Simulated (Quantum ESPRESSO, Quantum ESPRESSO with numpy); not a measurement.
# Carriers in PbF2 (invented, CdI2 type), part 5 of 5

How do electrons and holes move in PbF2 (invented, CdI2 type)? Find the band edges, their curvature and the transport coefficients against doping.

Quantum ESPRESSO 7.5; DFT PBE, scalar-relativistic, plane waves, SSSP efficiency pseudopotentials.

So far, gap on the ground-state mesh (eV): step 2 (a first look on a coarse mesh) 3.27; step 3 (relaxing cell and atoms, occupations fixed, SCF threshold …) 3.04. The relaxed cell has a = 3.983, c = 5.080 Å (conventional setting).

## 7. Effective masses

Central differences along 13 directions give the curvature at each extremum. Two step lengths are used, which the caption names.

The input, bands.in:

```
&CONTROL
  verbosity = 'high'
  calculation = 'bands'
  prefix      = 'x'
  outdir      = './tmp'
  pseudo_dir  = './pseudo'
/
&SYSTEM
  nbnd = 23
  ibrav       = 0
  nat         = 3
  ntyp        = 2
  ecutwfc     = 60.0
  ecutrho     = 480.0
  occupations = 'fixed'
/
&ELECTRONS
  diago_full_acc = .true.
  diago_thr_init = 1.0d-9
  conv_thr         = 1.0d-12
  mixing_beta      = 0.7
  electron_maxstep = 100
/
ATOMIC_SPECIES
 Pb    207.2000  Pb.upf
 F      18.9984  F.upf
CELL_PARAMETERS angstrom
     3.982809094    0.000000000    0.000000000
    -1.991404547    3.449213853    0.000000000
     0.000000000    0.000000000    5.080068683
ATOMIC_POSITIONS crystal
 Pb     0.000000000   0.000000000   0.000000000
 F      0.333333333   0.666666667   0.197558868
 F      0.666666667   0.333333333   0.802441132
K_POINTS crystal
 106
   0.000000000  0.000000000 -0.500000000 1
   0.025355350 -0.012677675 -0.500000000 1
   0.000000000  0.021958377 -0.500000000 1
   0.000000000  0.000000000 -0.467659278 1
   0.017928940  0.006562448 -0.500000000 1
   0.017928940 -0.024491388 -0.500000000 1
   0.017928940 -0.008964470 -0.477131656 1
   0.017928940 -0.008964470 -0.522868344 1
      [... 98 more points cut here ...]
```

Run with:

```sh
$ OMP_NUM_THREADS=1 mpirun -n 4 pw.x -nk 4 -in bands.in > bands.out
```

Log:

```text
[banner, memory and clock lines left out]
Program PWSCF v.7.5

     file Pb.upf: wavefunction(s)  6S renormalized

     Atomic positions and unit cell read from directory:
     ./tmp/x.save/

     Message from routine setup:
     using ibrav=0 with symmetry is DISCOURAGED, use correct ibrav instead

     G-vector sticks info

     bravais-lattice index     =            0
     lattice parameter (alat)  =       7.5264  a.u.
     unit-cell volume          =     470.9511 (a.u.)^3
     number of atoms/cell      =            3
     number of atomic types    =            2
     number of electrons       =        28.00
     number of Kohn-Sham states=           23
     kinetic-energy cutoff     =      60.0000  Ry
     charge density cutoff     =     480.0000  Ry
     Exchange-correlation=  SLA  PW   PBX  PBC
                           (   1   4   3   4   0   0   0)

     celldm(1)=   7.526418  celldm(2)=   0.000000  celldm(3)=   0.000000
     celldm(4)=   0.000000  celldm(5)=   0.000000  celldm(6)=   0.000000

     crystal axes: (cart. coord. in units of alat)
               a(1) = (   1.000000   0.000000   0.000000 )
               a(2) = (  -0.500000   0.866025   0.000000 )
               a(3) = (   0.000000   0.000000   1.275499 )

     reciprocal axes: (cart. coord. in units 2 pi/alat)
               b(1) = (  1.000000  0.577350 -0.000000 )
               b(2) = (  0.000000  1.154701  0.000000 )
               b(3) = (  0.000000 -0.000000  0.784007 )

     PseudoPot. # 1 for Pb read from file:
     ./pseudo/Pb.upf
     Pseudo is Projector augmented-wave + core cor, Zval = 14.0
     Shape of augmentation charge: PSQ
     Using radial grid of 1281 points,  6 beta functions with:
                l(1) =   0
                l(2) =   0
                l(3) =   1
                l(4) =   1
                l(5) =   2
                l(6) =   2
     Q(r) pseudized with 0 coefficients

     PseudoPot. # 2 for F  read from file:
     ./pseudo/F.upf
     Pseudo is Ultrasoft, Zval =  7.0
     Using radial grid of  799 points,  4 beta functions with:
                l(1) =   0
                l(2) =   0
                l(3) =   1
                l(4) =   1
     Q(r) pseudized with  8 coefficients,  rinner =    0.950   0.950   0.950

     atomic species   valence    mass     pseudopotential
     Pb               14.00   207.20000     Pb( 1.00)
     F                 7.00    18.99840     F ( 1.00)

     12 Sym. Ops., with inversion, found

   Cartesian axes

     site n.     atom                  positions (alat units)
         1        Pb     tau(   1) = (   0.0000000   0.0000000   0.0000000  )
         2        F      tau(   2) = (  -0.0000000   0.5773503   0.2519861  )
         3        F      tau(   3) = (   0.5000000   0.2886751   1.0235128  )

   Crystallographic axes

     site n.     atom                  positions (cryst. coord.)
         1        Pb     tau(   1) = (  0.0000000  0.0000000  0.0000000  )
         2        F      tau(   2) = (  0.3333333  0.6666667  0.1975589  )
         3        F      tau(   3) = (  0.6666667  0.3333333  0.8024411  )

     number of k points=   106
                       cart. coord. in units 2pi/alat
        k(    1) = (   0.0000000   0.0000000  -0.3920035), wk =   0.0188679
        k(    2) = (   0.0253554  -0.0000000  -0.3920035), wk =   0.0188679
        k(    3) = (   0.0000000   0.0253553  -0.3920035), wk =   0.0188679
        k(    4) = (   0.0000000   0.0000000  -0.3666481), wk =   0.0188679
        k(    5) = (   0.0179289   0.0179289  -0.3920035), wk =   0.0188679
        k(    6) = (   0.0179289  -0.0179289  -0.3920035), wk =   0.0188679
        [...]

                       cryst. coord.
        k(    1) = (   0.0000000   0.0000000  -0.5000000), wk =   0.0188679
        k(    2) = (   0.0253554  -0.0126777  -0.5000000), wk =   0.0188679
        k(    3) = (   0.0000000   0.0219584  -0.5000000), wk =   0.0188679
        k(    4) = (   0.0000000   0.0000000  -0.4676593), wk =   0.0188679
        k(    5) = (   0.0179289   0.0065624  -0.5000000), wk =   0.0188679
        k(    6) = (   0.0179289  -0.0244914  -0.5000000), wk =   0.0188679
        [...]

     Dense  grid:    83677 G-vectors     FFT dimensions: (  54,  54,  72)

     Smooth grid:    29477 G-vectors     FFT dimensions: (  40,  40,  48)

     Dynamical RAM for                 wfc:       1.30 MB

     Dynamical RAM for     wfc (w. buffer):       1.30 MB

     Dynamical RAM for           str. fact:       2.55 MB

     Dynamical RAM for           local pot:       0.00 MB

     Dynamical RAM for          nlocal pot:       1.92 MB

     Dynamical RAM for                qrad:       3.52 MB

     Dynamical RAM for          rho,v,vnew:       8.64 MB

     Dynamical RAM for           G-vectors:       5.01 MB

     Dynamical RAM for          h,s,v(r/c):       0.10 MB

     Dynamical RAM for          <psi|beta>:       0.01 MB

     Dynamical RAM for                 psi:       2.59 MB

     Dynamical RAM for                hpsi:       2.59 MB

     Dynamical RAM for                spsi:       2.59 MB

     Dynamical RAM for      wfcinit/wfcrot:       2.61 MB

     Dynamical RAM for           addusdens:      60.97 MB

     The potential is recalculated from file :
     ./tmp/x.save/charge-density

     Starting wfcs are   17 randomized atomic wfcs +    6 random wfcs
     Checking if some PAW data can be deallocated...
       PAW data deallocated on    2 nodes for type:  1

     Band Structure Calculation
     Davidson diagonalization with overlap

     Computing kpt #:     1  of    27 on this pool

     Computing kpt #:     2  of    27 on this pool

     Computing kpt #:     3  of    27 on this pool

     Computing kpt #:     4  of    27 on this pool

     Computing kpt #:     5  of    27 on this pool

     Computing kpt #:     6  of    27 on this pool

     Computing kpt #:     7  of    27 on this pool

     Computing kpt #:     8  of    27 on this pool

     Computing kpt #:     9  of    27 on this pool

     Computing kpt #:    10  of    27 on this pool

     Computing kpt #:    11  of    27 on this pool

     Computing kpt #:    12  of    27 on this pool

     Computing kpt #:    13  of    27 on this pool

     Computing kpt #:    14  of    27 on this pool

     Computing kpt #:    15  of    27 on this pool

     Computing kpt #:    16  of    27 on this pool

[...]
Computing kpt #:    20  of    27 on this pool

     Computing kpt #:    21  of    27 on this pool

     Computing kpt #:    22  of    27 on this pool

     Computing kpt #:    23  of    27 on this pool

     Computing kpt #:    24  of    27 on this pool

     Computing kpt #:    25  of    27 on this pool

     Computing kpt #:    26  of    27 on this pool

     Computing kpt #:    27  of    27 on this pool

     ethr =  1.00E-09,  avg # of iterations = 50.4

     End of band structure calculation

          k = 0.0000 0.0000-0.3920 (  3744 PWs)   bands (ev):

   -18.6176 -18.3061 -12.6667 -12.6221 -12.6221 -12.5849 -12.5849  -3.4315
    -0.0843  -0.0843   0.0968   0.0968   0.2421   1.0807   5.2697   9.7512
     9.7512  13.3516  15.1200  16.4168  16.4195  16.4195  17.4555

          k = 0.0254-0.0000-0.3920 (  3744 PWs)   bands (ev):

   -18.6170 -18.3066 -12.6666 -12.6221 -12.6214 -12.5847 -12.5846  -3.4355
    -0.0924  -0.0889   0.0907   0.1024   0.2517   1.0842   5.2765   9.7308
     9.7536  13.3523  15.1484  16.1007  16.4189  16.7439  17.4571

          k = 0.0000 0.0254-0.3920 (  3744 PWs)   bands (ev):

   -18.6170 -18.3066 -12.6666 -12.6221 -12.6214 -12.5847 -12.5846  -3.4355
    -0.0921  -0.0892   0.0908   0.1023   0.2517   1.0842   5.2765   9.7308
     9.7536  13.3523  15.1484  16.1008  16.4189  16.7439  17.4571

          k = 0.0000 0.0000-0.3666 (  3744 PWs)   bands (ev):

   -18.6178 -18.3059 -12.6667 -12.6221 -12.6221 -12.5849 -12.5849  -3.4315
    -0.0842  -0.0842   0.0965   0.0965   0.2439   1.0778   5.2785   9.7508
     9.7508  13.2766  15.1783  16.4040  16.4256  16.4256  17.4935

     [... levels at further points cut ...]
          k = 0.3626 0.5481-0.4213 (  3694 PWs)   bands (ev):

   -18.4418 -18.4387 -12.6484 -12.6141 -12.6137 -12.4480 -12.4271  -4.1446
    -0.9557  -0.9386  -0.3016   0.5954   0.6019   2.2171   7.1758   8.2754
     8.6932  12.0718  12.5455  16.2999  17.6820  18.3121  18.5381

     XML data file, pseudopotentials, collected wavefunctions
```

Run time: 50 s. Hardware: 4 MPI ranks of Arm Neoverse V1, shared host; peak memory 0.13 GiB; 3.3 min of CPU time.

Numbers from this step:

- gap: 3.044 eV
- least direct gap at the extrema: 4.189 eV

Principal masses from central differences at 0.008 and 0.03 1/Å; none where several bands meet, where no mass tensor could be fitted or where the gap at the point is too small for a parabola; 0.04 and 0.08 1/Å away from Γ, extrapolated to zero step, since the plane-wave count jumps with k. Band extrema:

```csv
band,point,k1,k2,k3,valleys in the zone,degeneracy,E - E_VBM (eV),direct gap there (eV),m1 (m_e),m2 (m_e),m3 (m_e),DOS mass of one valley (m_e),conductivity mass (m_e),non-parabolicity (1/eV)
conduction,A,0,0,0.5,1,1,3.044,4.189,0.693,0.902,0.902,0.826,0.819,-
valence,H,0.3333,0.3333,0.5,2,1,0,4.964,1.81,1.81,25.7,4.38,2.62,-
```

Cartesian directions of the cell. Directional masses, by row:

```csv
band,point,branch from the edge,offset from the edge (eV),m along 100 (m_e),m along 010 (m_e),m along 001 (m_e),m along 110 (m_e),m along 101 (m_e),m along 011 (m_e),m along 111 (m_e)
conduction,A,1,0,0.902,0.902,0.693,0.902,0.783,0.783,0.819
valence,H,1,0,1.81,1.81,25.7,1.81,3.38,3.38,2.62
```

Band alignment, in eV, zero at the valence-band maximum:

```csv
,energy (eV)
conduction A,3.04
valence H,0.00
```

The refined gap is 3.044 eV, within a few meV of the value on the ground-state mesh. Spin–orbit coupling is left out, and with these heavy atoms it can move the edges and change the masses.

## 8. Transport from the interpolated bands

Boltzmann transport with one relaxation time: doping only moves the chemical potential, and τ drops out of the Seebeck and Hall coefficients.

This step: DFT PBE, scalar-relativistic, plane waves, SSSP efficiency pseudopotentials (Quantum ESPRESSO with numpy post-processing).

This step gave:

* hole density-of-states mass at 300 K: 8.47 m_e, all valleys
* electron density-of-states mass at 300 K: 0.836 m_e, all valleys; rough where light
* gap used: 3.044 eV

Rigid bands, constant relaxation time; rows that the mesh does not resolve are left out; y agrees with x. Transport, by row, the first 40 of 48 rows:

```csv
T (K),"doping (cm^-3, + holes)",mu - E_VBM (eV),S x (uV/K),S z (uV/K),sigma/tau x (1/(Ω m s)),sigma/tau z (1/(Ω m s)),kappa_e/tau x (W/(m K s)),kappa_e/tau z (W/(m K s)),S² sigma/tau x (W/(m K² s)),S² sigma/tau z (W/(m K² s)),"R_H, B along z (cm³/C)",Lorenz number (1e-8 V²/K²),conductivity mass (m_e),minority/majority carriers,mean S with tau ~ 1/DOS (uV/K)
300,-1.00e21,3.449,-25.7,-27,2.59e19,3.61e19,1.87e14,2.61e14,1.71e10,2.63e10,-0.00622,2.41,0.961,7.00e-59,-13.3
300,-3.00e20,3.231,-55.5,-56.7,8.58e18,1.15e19,5.94e13,8.01e13,2.65e10,3.71e10,-0.0208,2.31,0.884,1.10e-54,-34.9
300,-1.00e20,3.13,-106.2,-107.4,2.97e18,3.94e18,1.89e13,2.52e13,3.35e10,4.54e10,-0.0624,2.13,0.856,1.60e-52,-75.7
300,-3.00e19,3.069,-187.5,-188.5,9.07e17,1.19e18,5.31e12,7.04e12,3.19e10,4.24e10,-0.208,1.96,0.843,5.70e-51,-148.3
300,-1.00e19,3.032,-274.7,-275.7,3.04e17,3.99e17,1.71e12,2.27e12,2.29e10,3.03e10,-0.623,1.89,0.84,7.30e-50,-231.6
300,-3.00e18,2.997,-375.6,-376.7,9.13e16,1.20e17,5.07e11,6.71e11,1.29e10,1.70e10,-2.08,1.86,0.838,9.20e-49,-330.9
300,-1.00e18,2.968,-469.5,-470.5,3.05e16,4.00e16,1.68e11,2.23e11,6.71e9,8.85e9,-6.23,1.85,0.838,8.60e-48,-424.3
300,-1.00e17,2.908,-667.5,-668.6,3.05e15,4.00e15,1.68e10,2.22e10,1.36e9,1.79e9,-62.3,1.85,0.838,8.70e-46,-622.1
300,1.00e17,0.2257,954.8,854.6,1.29e15,1.43e13,6.07e9,43700000,1.18e9,10400000,53,1.56,3.26,8.70e-46,924
300,1.00e18,0.1661,756.4,656.2,1.29e16,1.42e14,6.07e10,4.37e8,7.38e9,61300000,5.29,1.56,3.26,8.70e-48,725.6
300,3.00e18,0.1377,661.7,561.5,3.87e16,4.27e14,1.82e11,1.31e9,1.70e10,1.35e8,1.76,1.56,3.26,9.70e-49,630.9
300,1.00e19,0.1065,558,457.8,1.29e17,1.42e15,6.07e11,4.37e9,4.02e10,2.96e8,0.529,1.57,3.26,8.70e-50,527.3
300,3.00e19,0.0778,463.5,363.2,3.87e17,4.18e15,1.82e12,1.32e10,8.31e10,5.51e8,0.176,1.57,3.26,9.50e-51,433.1
300,1.00e20,0.0457,360.3,259.8,1.29e18,1.32e16,6.11e12,4.45e10,1.67e11,8.91e8,0.0525,1.58,3.27,8.30e-52,330.8
300,3.00e20,0.0144,267.1,166.9,3.83e18,3.41e16,1.85e13,1.38e11,2.73e11,9.49e8,0.0172,1.61,3.3,8.20e-53,239.9
300,1.00e21,-0.0271,168.4,81.2,1.25e19,7.01e16,6.45e13,5.23e11,3.53e11,4.62e8,0.00486,1.73,3.38,4.90e-54,145.8
600,-1.00e21,3.443,-50.9,-53.4,2.57e19,3.59e19,3.55e14,5.00e14,6.66e10,1.02e11,-0.00622,2.31,0.969,2.00e-29,-27.5
600,-3.00e20,3.219,-104,-106.2,8.44e18,1.14e19,1.07e14,1.46e14,9.13e10,1.29e11,-0.0208,2.12,0.897,5.00e-27,-70.9
600,-1.00e20,3.106,-176.3,-178.2,2.90e18,3.88e18,3.41e13,4.62e13,9.02e10,1.23e11,-0.0625,1.97,0.873,1.30e-25,-136
600,-3.00e19,3.022,-270.6,-272.5,8.82e17,1.17e18,9.90e12,1.34e13,6.46e10,8.71e10,-0.208,1.88,0.863,2.30e-24,-226.2
600,-1.00e19,2.959,-362.5,-364.3,2.95e17,3.92e17,3.26e12,4.40e12,3.88e10,5.20e10,-0.624,1.85,0.861,2.30e-23,-316.6
600,-3.00e18,2.894,-465.2,-467.1,8.87e16,1.18e17,9.74e11,1.32e12,1.92e10,2.57e10,-2.08,1.84,0.86,2.70e-22,-418.8
600,-1.00e18,2.837,-559.6,-561.4,2.96e16,3.92e16,3.24e11,4.38e11,9.26e9,1.24e10,-6.24,1.84,0.859,2.50e-21,-513
600,-1.00e17,2.717,-757.9,-759.7,2.96e15,3.92e15,3.24e10,4.37e10,1.70e9,2.27e9,-62.4,1.84,0.859,2.50e-19,-711.2
600,1.00e17,0.502,1024,994.9,1.16e15,7.33e12,9.64e9,93200000,1.22e9,7260000,36.1,1.38,3.62,2.50e-19,1012
600,1.00e18,0.383,825.6,796.5,1.16e16,7.33e13,9.64e10,9.32e8,7.94e9,46500000,3.61,1.38,3.62,2.50e-21,813.1
600,3.00e18,0.3261,730.9,701.9,3.50e16,2.20e14,2.89e11,2.80e9,1.87e10,1.08e8,1.2,1.38,3.62,2.70e-22,718.5
600,1.00e19,0.2638,627.2,598.3,1.16e17,7.31e14,9.64e11,9.32e9,4.58e10,2.62e8,0.36,1.38,3.62,2.50e-23,614.8
600,3.00e19,0.2068,532.6,504.2,3.49e17,2.18e15,2.89e12,2.79e10,9.91e10,5.56e8,0.12,1.38,3.62,2.70e-24,520.3
600,1.00e20,0.1437,429,402.4,1.16e18,7.18e15,9.66e12,9.26e10,2.14e11,1.16e9,0.0356,1.39,3.63,2.40e-25,417.1
600,3.00e20,0.0845,334.7,313.4,3.47e18,2.07e16,2.91e13,2.73e11,3.89e11,2.03e9,0.0115,1.4,3.64,2.60e-26,323.9
600,1.00e21,0.0139,232.5,229.2,1.14e19,6.22e16,9.81e13,8.45e11,6.14e11,3.27e9,0.0031,1.44,3.71,2.00e-27,225.4
900,-1.00e21,3.433,-74.8,-78.5,2.53e19,3.55e19,4.98e14,7.11e14,1.41e11,2.18e11,-0.00622,2.21,0.983,1.70e-19,-42.3
900,-3.00e20,3.199,-142.7,-145.8,8.25e18,1.12e19,1.48e14,2.06e14,1.68e11,2.39e11,-0.0208,2.01,0.914,1.10e-17,-102.4
900,-1.00e20,3.066,-223.6,-226.5,2.83e18,3.81e18,4.79e13,6.62e13,1.41e11,1.96e11,-0.0625,1.9,0.893,1.90e-16,-178.7
900,-3.00e19,2.955,-322,-324.8,8.57e17,1.15e18,1.41e13,1.95e13,8.88e10,1.21e11,-0.208,1.85,0.885,2.60e-15,-274.8
900,-1.00e19,2.865,-415,-417.9,2.86e17,3.84e17,4.69e12,6.46e12,4.94e10,6.71e10,-0.625,1.84,0.883,2.50e-14,-367.1
900,-3.00e18,2.77,-518.2,-521,8.60e16,1.15e17,1.40e12,1.93e12,2.31e10,3.13e10,-2.08,1.83,0.882,2.90e-13,-470
900,-1.00e18,2.684,-612.7,-615.5,2.87e16,3.85e16,4.67e11,6.44e11,1.08e10,1.46e10,-6.25,1.83,0.882,2.60e-12,-564.5
900,-1.00e17,2.505,-811.1,-813.9,2.87e15,3.85e15,4.67e10,6.44e10,1.89e9,2.55e9,-62.5,1.83,0.882,2.60e-10,-762.8
```

Mean of the diagonal. Seebeck coefficient against p-type doping:

```csv
p-type doping (cm^-3),300 K (μV/K),600 K (μV/K),900 K (μV/K)
1.0e17,921,1014,1056
1.0e18,723,816,858
3.0e18,628,721,763
1.0e19,525,618,659
3.0e19,430,523,565
1.0e20,327,420,461
3.0e20,234,328,367
1.0e21,139,231,265
```

The density of states has structure finer than the step of the table below, so its rows give means over 0.2 eV, whole bins alone (the curve runs from -1.5 to 4.54 eV). Peaks (eV: height): -0.18: 4.97.

Density of states against energy, zero at the valence-band maximum; means over each step:

energy (eV), density of states (states/eV/cell) and a bar:
```
     -1.4       0.18 ##
     -1.2       0.52 #####
     -1.0       0.81 #######
     -0.8       0.94 ########
     -0.6       1.19 ##########
     -0.4       1.69 ###############
     -0.2       3.46 ##############################
      0.0       1.18 ##########
      0.2       0.00 
      0.4       0.00 
      0.6       0.00 
      0.8       0.00 
      1.0       0.00 
      1.2       0.00 
      1.4       0.00 
      1.6       0.00 
      1.8       0.00 
      2.0       0.00 
      2.2       0.00 
      2.4       0.00 
      2.6       0.00 
      2.8       0.00 
      3.0       0.02 
      3.2       0.15 #
      3.4       0.25 ##
      3.6       0.36 ###
      3.8       0.48 ####
      4.0       0.67 ######
      4.2       1.11 ##########
      4.4       1.49 #############
```

Settings: bands on 18×18×12 points, 2235 star functions (5 a point), sums on 96×96×63; no shift of the gap.

The thermal density-of-states mass of electrons, 0.84 mₑ, agrees with 0.83 mₑ from the curvature and the valley count.

## 9. Outcome

```json
{
  "gap": "3.044 eV, indirect",
  "valence-band maximum": "H",
  "conduction-band minimum": "A",
  "electron masses (mₑ)": "0.693, 0.902, 0.902",
  "hole masses (mₑ)": "1.81, 1.81, 25.7",
  "hole valleys": "2",
  "Seebeck coefficient at 300 K, n-type 1e19 cm⁻³ (x, y, z)": "-275, -275, -276 µV/K",
  "Seebeck coefficient at 300 K, p-type 1e19 cm⁻³ (x, y, z)": "558, 558, 458 µV/K"
}
```

In words: PbF2 (invented, CdI2 type) has an indirect gap of 3.04 eV at this level, from H to A, with conductivity masses of 0.82 mₑ (from the curvature) for electrons and 2.6 mₑ for holes. At 1e20 cm⁻³ and 300 K the power factor over τ is larger for holes, by a factor of 3.0; equal relaxation times are assumed, which favours heavy bands. Between 1e17 and 1e18 cm⁻³ the Seebeck coefficient of holes falls by 198 µV/K, the (k/e) ln 10 = 198 µV/K a decade of a non-degenerate gas. At 300 K and 1e18 cm⁻³ the holes give a Lorenz number of 1.56e-8 V²/K², against 1.86e-8 for one parabolic band: bands that are flat along one direction or narrow against kT pull it down (1.49e-8 in two dimensions). Semilocal functionals usually give gaps that are too small, and light masses that are too light along with them. Spin–orbit coupling is left out, which can shift and split bands of the heavier elements. The structure was built on a prototype and is not known to exist; its stability against other structures was not tested.

[Launcher and loader lines and one remark on files are left out of these logs.]

[Logs are printed without paths, hosts, clocks, repeated set-up lines and the standing remarks that a program may print on its own settings, such as how far it seeks lower states.]

[Hosts, paths, dates, database ids (printed as entryN), source tags and the programs' standing remarks are cut or masked in the printed files.]
